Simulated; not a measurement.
# SbI3 monolayer in a perpendicular field

Aim: how the SbI3 monolayer screens a field along its normal, and what the field does to its bands. A positive field points along +c.

Method: plane-wave DFT, PBE-D3(BJ), built-in PAW (set soft_1); PAW set soft_1.

**1. Set-up**

The cell holds 8 atoms: 6 I and 2 Sb. Cell: a = 6.907 Å, b = 6.907 Å, c = 37.249 Å, α = 90.0°, β = 90.0°, γ = 120.0°. Vacuum lies along c.

**2. Relaxation**

The starting cell is a guess, so the in-plane lattice and the atoms are relaxed first, with the slab cut off from its images along the normal.

input.yaml

```yaml
crystal:
  lattice:
    - [6.90675, 0.0, 0.0]
    - [-3.453375, 5.9814209576, 0.0]
    - [0.0, 0.0, 37.2494780018]
  atoms:
    - { symbol: I, position: [0.64, 0.0, 0.4577245351] }
    - { symbol: I, position: [0.0, 0.64, 0.4577245351] }
    - { symbol: I, position: [0.36, 0.36, 0.4577245351] }
    - { symbol: Sb, position: [0.3333333333, 0.6666666667, 0.5] }
    - { symbol: Sb, position: [0.6666666667, 0.3333333333, 0.5] }
    - { symbol: I, position: [0.36, 0.0, 0.5422754649] }
    - { symbol: I, position: [0.0, 0.36, 0.5422754649] }
    - { symbol: I, position: [0.64, 0.64, 0.5422754649] }
  periodic: [true, true, false]
kpoints:
  mp_grid: { grid: [6, 6, 1] }
hamiltonian:
  xc: pbe
  dispersion: d3bj
  pseudopotentials: { kind: paw, paw: { folder: soft_1 } }
scf:
  occupations: { method: fermi_dirac, width: 0.05 }
  convergence: { dr2_threshold: 1.0e-09 }
relax:
  f_tol: 0.004
  max_steps: 90
  cell: {}
output:
  write_potential: true
  write_density: true
  volumetric_format: npy
```

The run is started by

```
$ dft run input.yaml --threads 4 --pin off --max-ram 6144MiB --backend cpu --events-out ev --progress --plain --runs-dir out
```

Numbers of over 12 decimals in the logs are rounded to 6 here.

The log of the run:

```text
Warning: relax.cell: scf.convergence.dr2_threshold = 1e-9 eV is looser than the 4.62671727011e-10 eV advised for a relaxation that steers and ends on the stress (1e-10 eV for each atom of the cell: 8, times the square of relax.cell.stress_2d_tol = 0.05 N/m over 13.1 Å (the atoms' height at the walk's start and 5 Å past either face), 3.802e-2 GPa, over a crystal's default 0.05). What an SCF threshold leaves in a stress goes as its square root, and in the free energy as the threshold itself, and one threshold admits the most on a small cell: [figures from the program's tests cut] Set scf.convergence.dr2_threshold to 4.62671727011e-10 eV or tighter. [rest of the remark cut]
Engine: dft, x86_64-unknown-linux-gnu
Pseudopotentials: kind: paw
Pseudopotential: I, paw, valence charge 17, recommended cutoff 420 eV (normal), soft_1/I.paw
Pseudopotential: Sb, paw, valence charge 15, recommended cutoff 420 eV (normal), soft_1/Sb.paw
Functional definition: PBE
  parameter kappa = 0.804
  parameter beta = 0.066725
  exchange = pbe_x(kappa = kappa, mu = beta*pi^2/3)
  correlation = pbe_c(beta = beta)
Crystal: 8 atoms, lattice volume = 1538.857 Å³
Basis set: ecut = 420 eV, 30125 PW (Γ), exchange–correlation on 96×96×500 points (8 copies of the dense FFT grid, shifted against one another)
Bands: 80, of which v1, the nominal top of the filled ones, is band 66 counted from 1 (65 counted from 0)
Symmetry: 12 space group operations
Space group: P-31m (ITA 162), of the structure as read, at distance tolerance 1.2e-4 Å
k-points: 7 of 36
Non-local potential: I, projectors of the file, l = 0: 2, l = 1: 2, l = 2: 2, l = 3: 1
Non-local potential: Sb, projectors of the file, l = 0: 2, l = 1: 2, l = 2: 2, l = 3: 1
PAW form: soft (Blöchl's): semilocal exchange-correlation on the pseudo side does not see the compensation charge
PAW one-centre angular grid: I, 590 points (default); XC on 64 Gauss nodes
PAW one-centre angular grid: Sb, 590 points (default); XC on 64 Gauss nodes
Initial density: superposition of atomic densities (neutral atoms: chi_scale 0, normalization atom)
Initial wavefunctions: pseudopotential atomic-orbital guess
Functional: x = pbe(κ = 0.804, μ = 0.219515), c = pbe(β = 0.066725)
iter 1 solved again at ethr=6.30e-4 eV; its pass at ethr=3.10e-3 eV (dr2=8.32e-1 eV) is discarded
SCF iter   1: F=—  HF=-58047.839595 eV  |F-HF|=—  |Δ(HF+E_count)|=         —  Δρ=6.10e-3  dr2=8.27e-1  ethr=6.30e-4  ⟨swp⟩=4.3  Hψ=5027  notcnv=0
preconditioner: auto → Resta (q_TF=auto, 1.812 Å⁻¹)  ε∞=1.4  [insulator: Δε(μ)=2.298 eV  Ē_g=10.345 eV  σ=0.050 eV  W_gap=1.00  n_scr=122 (ndim 8)  ℏωp=6.8 eV  f_vac=0.802  D(μ)=0.00/eV (n_scr^D=0)  ε∞_Penn≈1.4  vacuum switching on, ρ_ref=7.8e-3 e/Å³]
SCF iter   2: F=—  HF=-58047.688999 eV  |F-HF|=—  |Δ(HF+E_count)|=   1.51e-1  Δρ=2.81e-3  dr2=1.16e-1  ethr=6.27e-4  ⟨swp⟩=4.6  Hψ=972  notcnv=0
SCF iter   3: F=—  HF=-58047.689755 eV  |F-HF|=—  |Δ(HF+E_count)|=   7.56e-4  Δρ=1.30e-3  dr2=4.43e-2  ethr=8.75e-5  ⟨swp⟩=5.7  Hψ=1433  notcnv=0  defer=24
SCF iter   4: F=—  HF=-58047.685297 eV  |F-HF|=—  |Δ(HF+E_count)|=   4.46e-3  Δρ=3.95e-4  dr2=2.01e-3  ethr=3.36e-5  ⟨swp⟩=3.3  Hψ=953  notcnv=0  defer=37
SCF iter   5: F=—  HF=-58047.685567 eV  |F-HF|=—  |Δ(HF+E_count)|=   2.71e-4  Δρ=8.92e-5  dr2=7.52e-5  ethr=1.52e-6  ⟨swp⟩=3.1  Hψ=858  notcnv=0  defer=37
SCF iter   6: F=—  HF=-58047.685632 eV  |F-HF|=—  |Δ(HF+E_count)|=   6.43e-5  Δρ=2.54e-5  dr2=8.12e-6  ethr=5.70e-8  ⟨swp⟩=3.9  Hψ=1125  notcnv=0  defer=37
SCF iter   7: F=—  HF=-58047.685439 eV  |F-HF|=—  |Δ(HF+E_count)|=   1.93e-4  Δρ=3.97e-6  dr2=1.73e-7  ethr=6.15e-9  ⟨swp⟩=3.0  Hψ=844  notcnv=0  defer=37
SCF iter   8: F=—  HF=-58047.685439 eV  |F-HF|=—  |Δ(HF+E_count)|=   2.71e-7  Δρ=1.15e-6  dr2=1.47e-8  ethr=1.31e-10  ⟨swp⟩=3.1  Hψ=1094  notcnv=0  defer=37
SCF iter   9: F=-58047.685439 eV  HF=-58047.685439 eV  |F-HF|=2.18e-11  |Δ(HF+E_count)|=   1.24e-8  Δρ=1.83e-7  dr2=4.74e-10  ethr=1.00e-12  ⟨swp⟩=9.3  Hψ=4378  notcnv=0
SCF 1 converged in 9 iterations: F = -58047.685439 eV  dr2 = 4.74e-10
  greatest PAW one-centre occupation: 0.999 electrons in one spin orbital (limit 2), on the I atom at site 5 (counted from 0), in its partial waves of l = 2
relax step   1: F+E_penalty+E_count = -58047.68543887 eV  Δ(F+E_penalty+E_count) = +0.000e0 eV  max|allowed force component| = 3.011e0 eV/Å  Δτ_max = 0.0000 Å  P = +11.030 N/m  Ω = 1538.857 Å³  fix = [c, alpha, beta]  reactions: c +0.000 N/m  (9 SCF iters, accepted)
Crystal: 8 atoms, lattice volume = 1574.080 Å³
Basis set: ecut = 420 eV, 30827 PW (Γ), exchange–correlation on 96×96×500 points (8 copies of the dense FFT grid, shifted against one another)
Initial density: handed on by an earlier stage of this run
Initial wavefunctions: those handed on with the density
iter 1 solved again at ethr=1.99e-4 eV; its pass at ethr=3.10e-3 eV (dr2=2.63e-1 eV) is discarded
SCF iter   1: F=—  HF=-58051.013535 eV  |F-HF|=—  |Δ(HF+E_count)|=         —  Δρ=3.08e-3  dr2=2.46e-1  ethr=1.99e-4  ⟨swp⟩=5.4  Hψ=3777  notcnv=0
preconditioner: auto → Resta (q_TF=auto, 1.805 Å⁻¹)  ε∞=1.5  [insulator: Δε(μ)=2.400 eV  Ē_g=9.707 eV  σ=0.050 eV  W_gap=1.00  n_scr=128 (ndim 8)  ℏωp=6.7 eV  f_vac=0.794  D(μ)=0.00/eV (n_scr^D=0)  ε∞_Penn≈1.5  vacuum switching on, ρ_ref=6.8e-3 e/Å³]
SCF iter   2: F=—  HF=-58050.979834 eV  |F-HF|=—  |Δ(HF+E_count)|=   3.37e-2  Δρ=1.45e-3  dr2=7.36e-2  ethr=1.86e-4  ⟨swp⟩=7.0  Hψ=1452  notcnv=0  defer=1
SCF iter   3: F=—  HF=-58050.967205 eV  |F-HF|=—  |Δ(HF+E_count)|=   1.26e-2  Δρ=9.02e-4  dr2=6.67e-3  ethr=5.57e-5  ⟨swp⟩=4.6  Hψ=998  notcnv=0  defer=3
SCF iter   4: F=—  HF=-58050.968323 eV  |F-HF|=—  |Δ(HF+E_count)|=   1.12e-3  Δρ=1.91e-4  dr2=3.43e-4  ethr=5.05e-6  ⟨swp⟩=3.0  Hψ=820  notcnv=0  defer=3
SCF iter   5: F=—  HF=-58050.968407 eV  |F-HF|=—  |Δ(HF+E_count)|=   8.40e-5  Δρ=4.19e-5  dr2=1.83e-5  ethr=2.60e-7  ⟨swp⟩=3.7  Hψ=1218  notcnv=0  defer=3
SCF iter   6: F=—  HF=-58050.968461 eV  |F-HF|=—  |Δ(HF+E_count)|=   5.33e-5  Δρ=8.12e-6  dr2=5.02e-7  ethr=1.38e-8  ⟨swp⟩=3.3  Hψ=979  notcnv=0  defer=3
SCF iter   7: F=—  HF=-58050.968245 eV  |F-HF|=—  |Δ(HF+E_count)|=   2.16e-4  Δρ=1.49e-6  dr2=2.95e-8  ethr=3.80e-10  ⟨swp⟩=3.3  Hψ=1215  notcnv=0  defer=3
SCF iter   8: F=—  HF=-58050.968245 eV  |F-HF|=—  |Δ(HF+E_count)|=   2.30e-8  Δρ=3.26e-7  dr2=1.73e-9  ethr=2.23e-11  ⟨swp⟩=4.0  Hψ=1261  notcnv=0  defer=3
SCF iter   9: F=-58050.968245 eV  HF=-58050.968245 eV  |F-HF|=4.07e-10  |Δ(HF+E_count)|=   2.74e-9  Δρ=1.05e-7  dr2=1.53e-10  ethr=1.00e-12  ⟨swp⟩=11.1  Hψ=3743  notcnv=0
[...]
relax step   4: F+E_penalty+E_count = -58051.88777550 eV  Δ(F+E_penalty+E_count) = -1.324e-1 eV  max|allowed force component| = 4.536e-2 eV/Å  Δτ_max = 0.0841 Å  P = +0.385 N/m  Ω = 1729.447 Å³  energy of the carried Pulay correction = -3.900e-3 eV  fix = [c, alpha, beta]  reactions: c +0.000 N/m  (8 SCF iters, accepted)
[...]
relax step   5: F+E_penalty+E_count = -58051.89841045 eV  Δ(F+E_penalty+E_count) = -1.063e-2 eV  max|allowed force component| = 1.283e-2 eV/Å  Δτ_max = 0.0171 Å  P = +0.115 N/m  Ω = 1758.517 Å³  energy of the carried Pulay correction = -4.455e-3 eV  fix = [c, alpha, beta]  reactions: c +0.000 N/m  (7 SCF iters, accepted)
[...]
relax step   6: F+E_penalty+E_count = -58051.89921015 eV  Δ(F+E_penalty+E_count) = -7.997e-4 eV  max|allowed force component| = 1.341e-3 eV/Å  Δτ_max = 0.0040 Å  P = +0.009 N/m  Ω = 1768.899 Å³  energy of the carried Pulay correction = -4.651e-3 eV  fix = [c, alpha, beta]  reactions: c +0.000 N/m  (7 SCF iters, accepted)
Basis set: ecut = 420 eV, 34745 PW (Γ), exchange–correlation on 100×100×500 points (8 copies of the dense FFT grid, shifted against one another)
Initial wavefunctions: pseudopotential atomic-orbital guess (no wavefunctions were taken with the density)
iter 1 solved again at ethr=3.48e-6 eV; its pass at ethr=3.10e-3 eV (dr2=4.59e-3 eV) is discarded
SCF iter   1: F=—  HF=-58051.833641 eV  |F-HF|=—  |Δ(HF+E_count)|=         —  Δρ=3.14e-4  dr2=6.01e-5  ethr=3.48e-6  ⟨swp⟩=5.3  Hψ=5488  notcnv=0
preconditioner: auto → Resta (q_TF=auto, 1.770 Å⁻¹)  ε∞=1.5  [insulator: Δε(μ)=2.201 eV  Ē_g=9.197 eV  σ=0.050 eV  W_gap=1.00  n_scr=152 (ndim 8)  ℏωp=6.4 eV  f_vac=0.794  D(μ)=0.00/eV (n_scr^D=0)  ε∞_Penn≈1.5  vacuum switching on, ρ_ref=6.1e-3 e/Å³]
SCF iter   2: F=—  HF=-58051.880073 eV  |F-HF|=—  |Δ(HF+E_count)|=   4.64e-2  Δρ=1.57e-4  dr2=1.23e-5  ethr=4.55e-8  ⟨swp⟩=4.4  Hψ=1369  notcnv=0
SCF iter   3: F=—  HF=-58051.901048 eV  |F-HF|=—  |Δ(HF+E_count)|=   2.10e-2  Δρ=3.35e-5  dr2=2.06e-6  ethr=9.29e-9  ⟨swp⟩=3.9  Hψ=1025  notcnv=0  defer=7
SCF iter   4: F=—  HF=-58051.902338 eV  |F-HF|=—  |Δ(HF+E_count)|=   1.29e-3  Δρ=8.71e-6  dr2=1.19e-6  ethr=1.56e-9  ⟨swp⟩=4.0  Hψ=1347  notcnv=0  defer=7
SCF iter   5: F=—  HF=-58051.902493 eV  |F-HF|=—  |Δ(HF+E_count)|=   1.55e-4  Δρ=1.52e-6  dr2=1.15e-7  ethr=8.98e-10  ⟨swp⟩=3.1  Hψ=820  notcnv=0  defer=9
SCF iter   6: F=—  HF=-58051.902497 eV  |F-HF|=—  |Δ(HF+E_count)|=   3.64e-6  Δρ=4.13e-7  dr2=2.83e-9  ethr=8.71e-11  ⟨swp⟩=3.0  Hψ=761  notcnv=0  defer=9
iter 7 met the thresholds in force, and the SCF goes on: an eigenvalue changes by 7.69 meV, over its tolerance of 1.02 meV (output.eigenvalues, Limitations)
SCF iter   7: F=-58051.902498 eV  HF=-58051.902497 eV  |F-HF|=1.32e-7  |Δ(HF+E_count)|=   5.09e-7  Δρ=1.22e-7  dr2=2.64e-10  ethr=1.00e-12  ⟨swp⟩=28.7  Hψ=4621  notcnv=0
iter 8 met the thresholds in force, and the SCF goes on: an eigenvalue changes by 1.34 meV, over its tolerance of 1.01 meV (output.eigenvalues, Limitations)
SCF iter   8: F=-58051.902498 eV  HF=-58051.902498 eV  |F-HF|=2.58e-8  |Δ(HF+E_count)|=   1.05e-7  Δρ=2.93e-8  dr2=9.82e-12  ethr=1.00e-12  ⟨swp⟩=11.6  Hψ=3366  notcnv=0
Mixer restart at iter 8: flushing history
SCF iter   9: F=-58051.902498 eV  HF=-58051.902498 eV  |F-HF|=1.31e-10  |Δ(HF+E_count)|=   2.64e-8  Δρ=1.49e-8  dr2=1.79e-11  ethr=1.00e-12  ⟨swp⟩=10.9  Hψ=2862  notcnv=0
SCF 7 converged in 9 iterations: F = -58051.902498 eV  dr2 = 1.79e-11
relax step   7: F+E_penalty+E_count = -58051.90249763 eV  Δ(F+E_penalty+E_count) = -3.287e-3 eV  max|allowed force component| = 1.607e-3 eV/Å  Δτ_max = 0.0000 Å  P = +0.013 N/m  Ω = 1768.899 Å³  fix = [c, alpha, beta]  reactions: c +0.000 N/m  stress off target by 1.29e-2 N/m on what of the cell is left free  SCF on the basis re-selected at this cell (its energy is not comparable with the rows above)  (9 SCF iters)
basis re-selected at this cell: Δ(F+E_penalty+E_count) = -3.287e-3 eV, ΔP = +0.004 N/m vs the last step (what re-selecting the basis moved, of the pressure what is left beyond the Pulay correction that the steps carried, after the strain that the cell walked since its last selection, with what the two solves' SCF thresholds leave and, on support functions, any second-order correction that the steps lacked; it is no measure of the basis error at this ecutwfc). The dense FFT grid was sized anew with the basis: this SCF ran on 50×50×250 points, the steps before it on 48×48×250, so part of this shift can come from that change (see relax.cell in the input reference). [rest of the remark cut]
SCF converged after 9 iterations
an eigenvalue changed by more than its tolerance at an iteration that met the thresholds in force, so the SCF went on 2 times, its first undamped step at iteration 8: the last check found none over its tolerance
Free energy (F): -58051.902498 eV
Harris-Foulkes:  -58051.902498 eV  (|F-HF|=1.31e-10)
Internal energy: -58051.902498 eV  (E = F + TS)
E sigma→0 (E₀):  -58051.902498 eV
Fermi energy:    -4.938648 eV
--- Per-component energies (eV) ---
  E_band       = -4251.624993
  E_kinetic    = 1273.368896
  E_local      = -263166.338675  (includes V_loc(G=0)·N_el)
  E_nonlocal   = 1461.647036
  E_hartree    = 129843.113949
  E_xc         = -845.871399
  E_vxc        = -847.588478  (∫ρ·V_xc dr)
  E_paw        = -37774.224846  (= ΣΔE_a)
  E_vpaw       = -2658.927818  (= ΣTr[D̂ρ^β])
  E_aug_tail   = -0.014617  (compensation charges beyond the density's cutoff)
  E_ewald      = 111158.280716
  E_disp       = -1.863558  (pairwise vdW)
  E_smearing   = -0.000000  (= −TS)
  E_closure    = -0.000000  (closes the sum)
  Σ components = -58051.902498   (vs F -58051.902498, Δ=0.00e0)
--- Forces (eV/Å), atoms counted from 1 ---
  atom   1  I     -0.00106954    -0.00000000     0.00160741
  atom   2  I      0.00053477    -0.00092625     0.00160741
  atom   3  I      0.00053477     0.00092625     0.00160741
  atom   4  Sb    -0.00000000    -0.00000000    -0.00000000
  atom   5  Sb    -0.00000000     0.00000000     0.00000000
  atom   6  I      0.00106954     0.00000000    -0.00160741
  atom   7  I     -0.00053477     0.00092625    -0.00160741
  atom   8  I     -0.00053477    -0.00092625    -0.00160741
  max |Σ_I F_I| component: 3.58e-18 eV/Å
--- 2D stress c σ (N/m, compression-positive) ---
        0.012913       0.000000       0.000000
        0.000000       0.012913       0.000000
        0.000000       0.000000       0.000000
  P = ½ c Tr σ = 0.0129 N/m
--- Band table (eV; the first three rows and the last of 7) ---
  k-point 0: bands = [... 62 lower, -6.5244, -6.5244, -6.4090, -6.3678, -3.8884, -3.6490, -3.6490, -2.9539, ... 10 higher]
  k-point 1: bands = [... 62 lower, -6.6093, -6.5484, -6.2939, -6.1156, -3.7388, -3.6465, -3.5474, -2.9799, ... 10 higher]
  k-point 2: bands = [... 62 lower, -6.7920, -6.6475, -6.2734, -6.0907, -3.7287, -3.4358, -3.2704, -3.0983, ... 10 higher]
  k-point 6: bands = [... 62 lower, -6.5519, -6.5519, -6.4102, -6.4102, -3.5689, -3.5689, -3.2540, -3.2343, ... 10 higher]
  ° read free of the cell's end (the report's vacuum.weakly_bound_levels)
--- Relaxed structure (6 steps of the walk, 6 accepted, 1 SCFs on fresh bases) ---
  F+E_penalty+E_count = -58051.90249763 eV   max|allowed force component| = 1.607e-3 eV/Å   (the final SCF, on the basis selected at the relaxed cell)
  cell:  # Å, volume = 1768.8995 Å³
    - [7.405019, 0, 0]
    - [-3.702509, 6.412934, 0]
    - [0, 0, 37.2494780018]
  atoms:
    - { symbol: I, position: [0.662342, -1.450093120242927e-19, 0.451966] }
    - { symbol: I, position: [-5.551115123125783e-17, 0.662342, 0.451966] }
    - { symbol: I, position: [0.337658, 0.337658, 0.451966] }
    - { symbol: Sb, position: [0.333333, 0.666667, 0.500000] }
    - { symbol: Sb, position: [0.666667, 0.333333, 0.500000] }
    - { symbol: I, position: [0.337658, -1.4500931202429227e-19, 0.548034] }
    - { symbol: I, position: [0, 0.337658, 0.548034] }
    - { symbol: I, position: [0.662342, 0.662342, 0.548034] }
```

Elapsed: 73 s, on 4 threads of Intel Xeon Platinum 8375C at 2.90GHz (Ice Lake), shared host; peak memory 3.4 GiB; 4.7 min of CPU time.

The steps of the relaxation:

| step | energy less that of the first step (eV) | largest force component (eV/Å) | volume (Å³) |
| --- | --- | --- | --- |
| 1 | 0.0000 | 3.0112 | 1538.86 |
| 2 | -3.2828 | 1.0586 | 1574.08 |
| 3 | -4.0700 | 0.3194 | 1655.26 |
| 4 | -4.2023 | 0.0454 | 1729.45 |
| 5 | -4.2130 | 0.0128 | 1758.52 |
| 6 | -4.2138 | 0.0013 | 1768.90 |
| 7* | -4.2171 | 0.0016 | 1768.90 |

Relaxation steps marked * repeat the geometry before them on a plane-wave basis chosen anew for their cell, so energy and pressure can jump there.

Forces are held to the 12 operations that the run works with; a distortion that breaks them can't arise in this run.

```csv
cell as run,before,after,change
a (Å),6.907,7.405,+7.2 %
b (Å),6.907,7.405,+7.2 %
```

The atoms that moved most (Å, along periodic axes as changes of fractional coordinates times the final cell, across vacuum about the mean position):

| atom | dx | dy | dz | length |
| --- | --- | --- | --- | --- |
| I3 | -0.083 | -0.143 | -0.215 | 0.271 |
| I1 | 0.165 | 0.000 | -0.215 | 0.271 |
| I2 | -0.083 | 0.143 | -0.215 | 0.271 |
| I6 | -0.165 | 0.000 | 0.215 | 0.271 |
| I7 | 0.083 | -0.143 | 0.215 | 0.271 |
| I8 | 0.083 | 0.143 | 0.215 | 0.271 |

Numbers from this step:

```yaml
gap_on_the_k_mesh: 2.202 eV
```

The lattice constant a goes from 6.907 to 7.405 Å.

(Continued in part 2 of 3.)

[Logs are printed without paths, hosts, clocks, repeated set-up lines and the standing remarks that a program may print on its own settings, such as how far it seeks lower states.]

[Hosts, paths, dates, database ids (printed as entryN), source tags and the programs' standing remarks are cut or masked in the printed files.]

[Maps of the electrostatic potential energy from the program leave out the sawtooth potential of an applied field or a dipole correction, so their vacuum need not be flat; planar profiles and work functions include it.]
